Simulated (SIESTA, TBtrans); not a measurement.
## Transport through 9 layers of MgO(001) between ordered FeCo, Co at both faces (100) leads (relaxed at zero bias, lead layers held)

Which level of theory is enough for the transmission of 9 layers of MgO(001) between ordered FeCo, Co at both faces (100) leads (relaxed at zero bias, lead layers held)? The current runs along the third cell vector; the first and last atoms are layers of the leads.

Method: PBE, numerical atomic orbitals (DZP), PseudoDojo norm-conserving files converted to PSML; other levels are named step by step, in the first sound run; inputs show where later runs differ, in SIESTA 5.4.2 and TBtrans 5.4.2.

## Step 1: Starting point

The cell holds 35 atoms: 8 Fe, 9 Co, 9 O and 9 Mg. Cell: a = 2.857 Å, b = 2.857 Å, c = 44.296 Å, α = 90.0°, β = 90.0°, γ = 90.0°. Regions: left electrode layer, 6 atoms (3 Fe and 3 Co); scattering region, 23 atoms (2 Fe, 3 Co, 9 O and 9 Mg); right electrode layer, 6 atoms (3 Fe and 3 Co). The structure's axis is c.

## Step 2: Relaxing the channel

Contact distances set the coupling to the leads, so they are relaxed before any transport step; the lead layers are held so that they stay copies of the electrode cell.

RELAX.fdf reads:

```
SystemLabel RELAX
NumberOfAtoms 35
NumberOfSpecies 4
%block ChemicalSpeciesLabel
  1 26 Fe
  2 27 Co
  3 8 O
  4 12 Mg
%endblock ChemicalSpeciesLabel
LatticeConstant 1.0 Ang
%block LatticeVectors
  2.857000 0.000000 0.000000
  0.000000 2.857000 0.000000
  0.000000 0.000000 44.296000
%endblock LatticeVectors
AtomicCoordinatesFormat Ang
%block AtomicCoordinatesAndAtomicSpecies
  0.000000 0.000000 0.714250 1
  1.428500 1.428500 2.142750 2
  0.000000 0.000000 3.571250 1
  1.428500 1.428500 4.999750 2
  0.000000 0.000000 6.428250 1
  1.428500 1.428500 7.856750 2
  0.000000 0.000000 9.285250 1
  1.428500 1.428500 10.713750 2
  1.428500 1.428500 12.713750 3
  0.000000 0.000000 12.713750 4
  0.000000 0.000000 14.893750 3
  1.428500 1.428500 14.893750 4
  1.428500 1.428500 17.073750 3
  0.000000 0.000000 17.073750 4
  0.000000 0.000000 19.253750 3
  1.428500 1.428500 19.253750 4
  1.428500 1.428500 21.433750 3
  0.000000 0.000000 21.433750 4
  0.000000 0.000000 23.613750 3
  1.428500 1.428500 23.613750 4
  1.428500 1.428500 25.793750 3
  0.000000 0.000000 25.793750 4
  0.000000 0.000000 27.973750 3
  1.428500 1.428500 27.973750 4
  1.428500 1.428500 30.153750 3
  0.000000 0.000000 30.153750 4
  1.428500 1.428500 32.153750 2
  0.000000 0.000000 33.582250 1
  1.428500 1.428500 35.010750 2
  0.000000 0.000000 36.439250 1
  1.428500 1.428500 37.867750 2
  0.000000 0.000000 39.296250 1
  1.428500 1.428500 40.724750 2
  0.000000 0.000000 42.153250 1
  1.428500 1.428500 43.581750 2
%endblock AtomicCoordinatesAndAtomicSpecies
%block DM.InitSpin
  1 2.60
  2 1.80
  3 2.60
  4 1.80
  5 2.60
  6 1.80
  7 2.60
  8 1.80
  27 1.80
  28 2.60
  29 1.80
  30 2.60
  31 1.80
  32 2.60
  33 1.80
  34 2.60
  35 1.80
%endblock DM.InitSpin
XC.Functional GGA
XC.Authors PBE
PAO.BasisSize DZP
PAO.EnergyShift 0.01 Ry
PAO.SplitNorm 0.15
Mesh.Cutoff 200 Ry
ElectronicTemperature 1200 K
Spin polarized
MaxSCFIterations 100
SCF.MustConverge false
SCF.DM.Tolerance 0.001
SCF.H.Tolerance 0.01 eV
SCF.Mixer.Method Pulay
SCF.Mixer.Weight 0.1
SCF.Mixer.History 8
WriteMullikenPop 1
%block kgrid.MonkhorstPack
  4 0 0 0.0
  0 4 0 0.0
  0 0 1 0.0
%endblock kgrid.MonkhorstPack
Diag.ParallelOverK true
MD.TypeOfRun Broyden
MD.Steps 14
MD.MaxForceTol 0.1 eV/Ang
MD.MaxDispl 0.15 Ang
Geometry.Must.Converge false
WriteForces true
WriteMDXmol true
%block Geometry.Constraints
  atom [1 -- 6]
  atom [30 -- 35]
%endblock Geometry.Constraints
```

Run with:

```bash
$ OMP_NUM_THREADS=1 mpirun -n 4 siesta RELAX.fdf > relax.out
```

Log:

```text
[set-up: chosen lines alone; mixer, timer, moment and ruler lines and repeats of a warning are left out throughout]
                           *  WELCOME TO SIESTA  *
reinit: Reading from file RELAX.fdf
reinit: System Label: RELAX
Semicore shell(s) with  8 electrons included in the valence for Fe
Semicore shell(s) with  8 electrons included in the valence for Co
Semicore shell(s) with  8 electrons included in the valence for Mg
%block PAO.Basis                 # Define Basis set
# WARNING: This information might be incomplete!
Fe                    5                    # Species label, number of l-shells
 n=3   0   1                         # n, l, Nzeta
   2.379
   1.000
 n=4   0   2                         # n, l, Nzeta
   6.575      4.796
   1.000      1.000
 n=3   1   1                         # n, l, Nzeta
   2.635
   1.000
 n=4   1   1                         # n, l, Nzeta
   6.575
   1.000
 n=3   2   2                         # n, l, Nzeta
   4.098      2.575
   1.000      1.000
Co                    5                    # Species label, number of l-shells
 n=3   0   1                         # n, l, Nzeta
   2.290
   1.000
 n=4   0   2                         # n, l, Nzeta
   6.393      4.640
   1.000      1.000
 n=3   1   1                         # n, l, Nzeta
   2.537
   1.000
 n=4   1   1                         # n, l, Nzeta
   6.393
   1.000
 n=3   2   2                         # n, l, Nzeta
   3.921      2.439
   1.000      1.000
O                     2                    # Species label, number of l-shells
 n=2   0   2                         # n, l, Nzeta
   3.532      2.299
   1.000      1.000
 n=2   1   2 P   1                   # n, l, Nzeta, Polarization, NzetaPol
   4.300      2.782
   1.000      1.000
Mg                    4                    # Species label, number of l-shells
 n=2   0   1                         # n, l, Nzeta
   2.332
   1.000
 n=3   0   2                         # n, l, Nzeta
   7.124      5.248
   1.000      1.000
 n=2   1   1                         # n, l, Nzeta
   2.593
   1.000
 n=3   1   1                         # n, l, Nzeta
   7.124
   1.000
%endblock PAO.Basis
siesta: System type = bulk
initatomlists: Number of atoms, orbitals, and projectors:     35   521   495
redata: Spin configuration                          = collinear
redata: Mesh Cutoff                                 =   200.0000 Ry
redata: Max. number of SCF Iter                     =      100
Total number of electrons:   425.000000
siesta: k-grid: Number of k-points = 11
  [ 1 -- 6 ]
  [ 30 -- 35 ]
                        Begin Broyden opt. move =      0
Attempting to read DM from file... Failed...
InitMesh: MESH = 30 x 30 x 384 = 345600
InitMesh: Mesh cutoff (required, used) =   200.000   207.699 Ry
[...]
iscf     Eharris(eV)        E_KS(eV)     FreeEng(eV)     dDmax    Ef(eV) dHmax(eV)
   scf:    1   -82921.944922   -83239.053429   -83239.580720  0.704558 -1.781436 82.609267
   scf:    2    -1743.999494   -56763.202730   -56763.958217  1.074851 -4.832494**********
   scf:    3   -62738.990213   -81127.770532   -81128.675845  1.040244 -2.837026518.854432
   scf:    4   -83464.889697   -83185.978617   -83186.581296  0.626244 -2.658997107.457769
   scf:    5   -82987.034616   -83172.469042   -83172.966567  0.110274 -2.799403147.397934
   scf:    6   -83338.497277   -83318.917561   -83319.319147  0.087870 -2.931127 42.412823
   scf:    7   -83312.180808   -83340.083706   -83340.544703  0.217027 -3.384985 25.941265
   scf:    8   -83352.138659   -83349.521211   -83349.954923  0.085959 -3.559867 20.215513
   scf:    9   -83352.353305   -83352.101847   -83352.525950  0.039051 -3.581095 15.877923
   scf:   10   -83356.034418   -83354.642073   -83355.090943  0.039825 -3.714321 15.544799
   scf:   11   -83356.983803   -83356.246555   -83356.697728  0.024280 -3.766829 11.428391
   scf:   12   -83355.496895   -83357.176569   -83357.591412  0.038631 -3.735846  5.431247
[... 156 or more further cycles, with the geometry moves between them ...]
   scf:    9   -83358.249525   -83358.244924   -83358.583940  0.000766 -4.290276  1.593396
   scf:   10   -83358.265309   -83358.256641   -83358.594731  0.000973 -4.288946  1.093948
   scf:   11   -83358.205506   -83358.241719   -83358.580792  0.004275 -4.245485  1.766814
   scf:   12   -83358.235829   -83358.242021   -83358.581021  0.002571 -4.241062  1.705580
   scf:   13   -83358.222423   -83358.255190   -83358.593699  0.004146 -4.219547  1.138425
   scf:   14   -83358.264993   -83358.265536   -83358.603372  0.002671 -4.220942  0.224317
   scf:   15   -83358.266063   -83358.265880   -83358.603624  0.000229 -4.220057  0.107971
   scf:   16   -83358.265967   -83358.265972   -83358.603675  0.000211 -4.219994  0.085733
   scf:   17   -83358.266330   -83358.266198   -83358.603766  0.000328 -4.219429  0.052364
   scf:   18   -83358.266133   -83358.266189   -83358.603762  0.000110 -4.219683  0.068529
   scf:   19   -83358.266411   -83358.266327   -83358.603797  0.000100 -4.219355  0.024553
   scf:   20   -83358.266301   -83358.266317   -83358.603802  0.000035 -4.219500  0.007568
SCF Convergence by DM+H criterion
max |DM_out - DM_in|         :     0.0000353801
max |H_out - H_in|      (eV) :     0.0075684860
SCF cycle converged after 20 iterations
[...]
siesta: E_KS(eV) =           -83358.2663
[...]
Max    0.091330    constrained
[...]
[... cut ...]
[...]
outcoor: Relaxed atomic coordinates (Ang):
[...]
siesta: Final energy (eV):
siesta:  Band Struct. =  -15277.795765
siesta:       Kinetic =   40281.318353
siesta:       Hartree =  112494.264247
siesta:         Edftu =       0.000000
siesta:       Eso     =       0.000000
siesta:    Ext. field =       0.000000
siesta:         Exch. =  -13045.179536
siesta:         Corr. =    -696.933203
siesta:     Bulk bias =       0.000000
siesta:   Exch.-corr. =  -13742.112740
siesta:  Ion-electron = -267794.353132
siesta:       Ion-ion =   45402.616955
siesta:       Ekinion =       0.000000
siesta: D3 dispersion =       0.000000
siesta:         Total =  -83358.266317
siesta:         Fermi =      -4.219500
[...]
WARNING: BASIS_ENTHALPY and BASIS_HARRIS_ENTHALPY files are deprecated. They will be removed in future releases.
[...]
Job completed
Job completed
```

Elapsed: 22 min, on 4 MPI ranks of Arm Neoverse V2, shared host; peak memory 1.3 GiB.

Step by step:

```csv
step,energy less that of the first step (eV)
1,0.0000
2,-0.2228
3,-0.3241
4,-0.3489
5,-0.3518
6,-0.3593
7,-0.3674
8,-0.3699
9,-0.3720
10,-0.3752
11,-0.3725
12,-0.3770
```

The atoms that moved most (Å):

```csv
atom,dx,dy,dz,length
Co27,0.000,0.000,0.165,0.165
Co8,0.000,0.000,-0.141,0.141
Mg26,0.000,0.000,0.065,0.065
Co29,0.000,0.000,0.050,0.050
Mg10,0.000,0.000,-0.034,0.034
Mg22,0.000,0.000,0.024,0.024
Mg20,0.000,0.000,0.023,0.023
O9,0.000,0.000,0.019,0.019
```

The relaxed structure:

```cif
data_structure
_symmetry_space_group_name_H-M 'P 1'
_symmetry_Int_Tables_number 1
_cell_length_a 2.8570
_cell_length_b 2.8570
_cell_length_c 44.2960
_cell_angle_alpha 90.000
_cell_angle_beta 90.000
_cell_angle_gamma 90.000
_cell_volume 361.56
loop_
_atom_site_label
_atom_site_type_symbol
_atom_site_fract_x
_atom_site_fract_y
_atom_site_fract_z
_atom_site_occupancy
Fe1 Fe 0.00000 0.00000 0.01612 1
Co2 Co 0.50000 0.50000 0.04837 1
Fe3 Fe 0.00000 0.00000 0.08062 1
Co4 Co 0.50000 0.50000 0.11287 1
Fe5 Fe 0.00000 0.00000 0.14512 1
Co6 Co 0.50000 0.50000 0.17737 1
Fe7 Fe 0.00000 0.00000 0.20995 1
Co8 Co 0.50000 0.50000 0.23869 1
O9 O 0.50000 0.50000 0.28745 1
Mg10 Mg 0.00000 0.00000 0.28626 1
O11 O 0.00000 0.00000 0.33593 1
Mg12 Mg 0.50000 0.50000 0.33616 1
O13 O 0.50000 0.50000 0.38533 1
Mg14 Mg 0.00000 0.00000 0.38543 1
O15 O 0.00000 0.00000 0.43472 1
Mg16 Mg 0.50000 0.50000 0.43486 1
O17 O 0.50000 0.50000 0.48410 1
Mg18 Mg 0.00000 0.00000 0.48427 1
O19 O 0.00000 0.00000 0.53342 1
Mg20 Mg 0.50000 0.50000 0.53361 1
O21 O 0.50000 0.50000 0.58256 1
Mg22 Mg 0.00000 0.00000 0.58285 1
O23 O 0.00000 0.00000 0.63176 1
Mg24 Mg 0.50000 0.50000 0.63173 1
O25 O 0.50000 0.50000 0.68064 1
Mg26 Mg 0.00000 0.00000 0.68221 1
Co27 Co 0.50000 0.50000 0.72962 1
Fe28 Fe 0.00000 0.00000 0.75824 1
Co29 Co 0.50000 0.50000 0.79150 1
Fe30 Fe 0.00000 0.00000 0.82263 1
Co31 Co 0.50000 0.50000 0.85488 1
Fe32 Fe 0.00000 0.00000 0.88713 1
Co33 Co 0.50000 0.50000 0.91938 1
Fe34 Fe 0.00000 0.00000 0.95163 1
Co35 Co 0.50000 0.50000 0.98388 1
```

This step gave:

```
free energy                            : -83358.6038 eV
Fermi energy                           : -4.220 eV
orbitals                               : 521
largest force component on a free atom : 0.09133 eV/Å
geometry steps                         : 13
```

Mulliken moment by element, in μB:

```
element  atoms   mean  spread (r.m.s.)  least  largest
     Fe      8   2.93             0.05   2.84     2.98
     Co      9   1.74             0.04   1.68     1.78
      O      9   0.01             0.01   0.00     0.02
     Mg      9  -0.01             0.02  -0.05     0.00
```

The atoms farthest from the mean of their element:

| atom | x, y, z (Å) | Mulliken moment (μB) |
| --- | --- | --- |
| Fe7 | 0.00, 0.00, 9.30 | 2.84 |
| Fe28 | 0.00, 0.00, 33.59 | 2.85 |
| Co8 | 1.43, 1.43, 10.57 | 1.68 |
| Co27 | 1.43, 1.43, 32.32 | 1.69 |
| Mg26 | 0.00, 0.00, 30.22 | -0.05 |
| Fe1 | 0.00, 0.00, 0.71 | 2.98 |
| Fe34 | 0.00, 0.00, 42.15 | 2.98 |
| Co35 | 1.43, 1.43, 43.58 | 1.78 |

The path lists 12 of the run's 13 geometries; the energy of the last one is missing from the table. From the first geometry to the last the energy changes by -0.380 eV.

## Step 3: Bulk run of the lead

This step: PBE, numerical atomic orbitals (DZP), PseudoDojo norm-conserving files converted to PSML; periodic bulk run (SIESTA 5.4.2).

System of this step: principal layer of the lead. The cell holds 6 atoms: 3 Fe and 3 Co. Its edges and angles: a = 2.857 Å, b = 2.857 Å, c = 8.571 Å, α = 90.0°, β = 90.0°, γ = 90.0°. The structure's axis is c.

First the electrode alone: a periodic run of one principal layer, saved for the self-energies. Its Fermi level is the reference for all that follows.

ELEC.fdf reads:

```
SystemLabel ELEC
NumberOfAtoms 6
NumberOfSpecies 4
%block ChemicalSpeciesLabel
  1 26 Fe
  2 27 Co
  3 8 O
  4 12 Mg
%endblock ChemicalSpeciesLabel
LatticeConstant 1.0 Ang
%block LatticeVectors
  2.857000 0.000000 0.000000
  0.000000 2.857000 0.000000
  0.000000 0.000000 8.571000
%endblock LatticeVectors
AtomicCoordinatesFormat Ang
%block AtomicCoordinatesAndAtomicSpecies
  0.000000 0.000000 0.714250 1
  1.428500 1.428500 2.142750 2
  0.000000 0.000000 3.571250 1
  1.428500 1.428500 4.999750 2
  0.000000 0.000000 6.428250 1
  1.428500 1.428500 7.856750 2
%endblock AtomicCoordinatesAndAtomicSpecies
%block DM.InitSpin
  1 2.60
  2 1.80
  3 2.60
  4 1.80
  5 2.60
  6 1.80
%endblock DM.InitSpin
XC.Functional GGA
XC.Authors PBE
PAO.BasisSize DZP
PAO.EnergyShift 0.01 Ry
PAO.SplitNorm 0.15
Mesh.Cutoff 300 Ry
ElectronicTemperature 300 K
Spin polarized
MaxSCFIterations 200
SCF.MustConverge true
SCF.DM.Tolerance 0.0001
SCF.H.Tolerance 0.001 eV
SCF.Mixer.Method Pulay
SCF.Mixer.Weight 0.05
SCF.Mixer.History 10
WriteMullikenPop 1
%block kgrid.MonkhorstPack
  10 0 0 0.0
  0 10 0 0.0
  0 0 12 0.0
%endblock kgrid.MonkhorstPack
Diag.ParallelOverK true
TS.HS.Save true
TS.DE.Save true
```

Run with:

```bash
$ OMP_NUM_THREADS=1 mpirun -n 4 siesta ELEC.fdf > periodic.lead.out
```

Log:

```text
[set-up: chosen lines alone; mixer, timer, moment and ruler lines and repeats of a warning are left out throughout]
                           *  WELCOME TO SIESTA  *
reinit: Reading from file ELEC.fdf
reinit: System Label: ELEC
Semicore shell(s) with  8 electrons included in the valence for Fe
Semicore shell(s) with  8 electrons included in the valence for Co
Semicore shell(s) with  8 electrons included in the valence for Mg
%block PAO.Basis                 # Define Basis set
# WARNING: This information might be incomplete!
Fe                    5                    # Species label, number of l-shells
 n=3   0   1                         # n, l, Nzeta
   2.379
   1.000
 n=4   0   2                         # n, l, Nzeta
   6.575      4.796
   1.000      1.000
 n=3   1   1                         # n, l, Nzeta
   2.635
   1.000
 n=4   1   1                         # n, l, Nzeta
   6.575
   1.000
 n=3   2   2                         # n, l, Nzeta
   4.098      2.575
   1.000      1.000
Co                    5                    # Species label, number of l-shells
 n=3   0   1                         # n, l, Nzeta
   2.290
   1.000
 n=4   0   2                         # n, l, Nzeta
   6.393      4.640
   1.000      1.000
 n=3   1   1                         # n, l, Nzeta
   2.537
   1.000
 n=4   1   1                         # n, l, Nzeta
   6.393
   1.000
 n=3   2   2                         # n, l, Nzeta
   3.921      2.439
   1.000      1.000
O                     2                    # Species label, number of l-shells
 n=2   0   2                         # n, l, Nzeta
   3.532      2.299
   1.000      1.000
 n=2   1   2 P   1                   # n, l, Nzeta, Polarization, NzetaPol
   4.300      2.782
   1.000      1.000
Mg                    4                    # Species label, number of l-shells
 n=2   0   1                         # n, l, Nzeta
   2.332
   1.000
 n=3   0   2                         # n, l, Nzeta
   7.124      5.248
   1.000      1.000
 n=2   1   1                         # n, l, Nzeta
   2.593
   1.000
 n=3   1   1                         # n, l, Nzeta
   7.124
   1.000
%endblock PAO.Basis
siesta: System type = bulk
initatomlists: Number of atoms, orbitals, and projectors:      6   114   108
redata: Spin configuration                          = collinear
redata: Mesh Cutoff                                 =   300.0000 Ry
redata: Max. number of SCF Iter                     =      200
Total number of electrons:    99.000000
siesta: k-grid: Number of k-points = 660
Attempting to read DM from file... Failed...
InitMesh: MESH = 30 x 30 x 90 = 81000
InitMesh: Mesh cutoff (required, used) =   300.000   304.736 Ry
[...]
iscf     Eharris(eV)        E_KS(eV)     FreeEng(eV)     dDmax    Ef(eV) dHmax(eV)
   scf:    1   -22648.617837   -22699.162567   -22699.171494  0.624144 -1.592092 15.077845
   scf:    2   -22710.876692   -22705.548266   -22705.557175  0.075113 -1.923840 10.775844
   scf:    3   -22721.283929   -22714.479310   -22714.488351  0.166903 -2.760389  7.239078
   scf:    4   -22720.404790   -22719.046419   -22719.055887  0.176059 -3.902819  0.433648
   scf:    5   -22719.002016   -22719.048084   -22719.057400  0.015869 -3.839229  0.818170
   scf:    6   -22719.214407   -22719.144905   -22719.153387  0.055373 -3.778981  0.276271
   scf:    7   -22719.153222   -22719.151033   -22719.159501  0.002804 -3.784052  0.080450
   scf:    8   -22719.129988   -22719.144880   -22719.153116  0.007463 -3.772074  0.305983
   scf:    9   -22719.145404   -22719.152385   -22719.160588  0.004854 -3.786022  0.110409
   scf:   10   -22719.153694   -22719.153527   -22719.161760  0.001749 -3.782825  0.006376
   scf:   11   -22719.153727   -22719.153617   -22719.161791  0.001178 -3.779878  0.005280
   scf:   12   -22719.153602   -22719.153612   -22719.161794  0.000246 -3.779827  0.004462
   scf:   13   -22719.153617   -22719.153614   -22719.161793  0.000091 -3.779852  0.004692
   scf:   14   -22719.153615   -22719.153615   -22719.161795  0.000041 -3.780135  0.001103
   scf:   15   -22719.153617   -22719.153616   -22719.161795  0.000021 -3.780087  0.000257
SCF Convergence by DM+H criterion
max |DM_out - DM_in|         :     0.0000207863
max |H_out - H_in|      (eV) :     0.0002569669
SCF cycle converged after 15 iterations
[...]
siesta: E_KS(eV) =           -22719.1536
[...]
Max    0.000000    constrained
[...]
siesta: Final energy (eV):
siesta:  Band Struct. =   -3644.181239
siesta:       Kinetic =   10247.347699
siesta:       Hartree =    5730.876876
siesta:         Edftu =       0.000000
siesta:       Eso     =       0.000000
siesta:    Ext. field =       0.000000
siesta:         Exch. =   -3558.206459
siesta:         Corr. =    -183.475103
siesta:     Bulk bias =       0.000000
siesta:   Exch.-corr. =   -3741.681561
siesta:  Ion-electron =  -22177.982035
siesta:       Ion-ion =  -12777.714595
siesta:       Ekinion =       0.000000
siesta: D3 dispersion =       0.000000
siesta:         Total =  -22719.153616
siesta:         Fermi =      -3.780087
[...]
WARNING: BASIS_ENTHALPY and BASIS_HARRIS_ENTHALPY files are deprecated. They will be removed in future releases.
[...]
Mulliken Atomic Populations:
Atom #   charge [q] valence [e]      Sz [e]  Species
     1     0.008506   15.991494    2.919109  Fe
     2    -0.008506   17.008506    1.734920  Co
     3     0.008506   15.991494    2.919109  Fe
     4    -0.008506   17.008506    1.734920  Co
     5     0.008506   15.991494    2.919109  Fe
     6    -0.008506   17.008506    1.734920  Co
-------------------------------------------
 Total     0.000000               13.962087
[...]
Job completed
Job completed
```

Run time: 56 s. Hardware: 4 MPI ranks; peak memory 0.83 GiB.

Numbers from this step:

- free energy: -22719.1618 eV
- Fermi energy: -3.780 eV
- orbitals: 114
- largest coupling past the next principal layer: 0 eV

Mulliken moment by atom:

```csv
atom,Mulliken moment (μB)
Fe1,2.92
Co2,1.74
Fe3,2.92
Co4,1.74
Fe5,2.92
Co6,1.74
```

SIESTA lists orbital radii in bohr. The longest on the lead's atoms, 6.58 bohr, is 3.48 Å, so two such orbitals overlap up to 6.96 Å; the nearest atoms of layers two apart are 10.20 Å apart. The projectors of the pseudopotentials let the Hamiltonian reach a little farther than the overlap.

A principal layer may touch only the next one. The stored Hamiltonian has no element past the next layer.

(Part 1 of 3 ends here.)

[Logs are printed without paths, hosts, clocks, repeated set-up lines and the standing remarks that a program may print on its own settings, such as how far it seeks lower states.]

[Hosts, paths, dates, database ids (printed as entryN), source tags and the programs' standing remarks are cut or masked in the printed files.]

[The hand estimate by Mott's formula is printed only where it lies within 25 % of the full integral.]
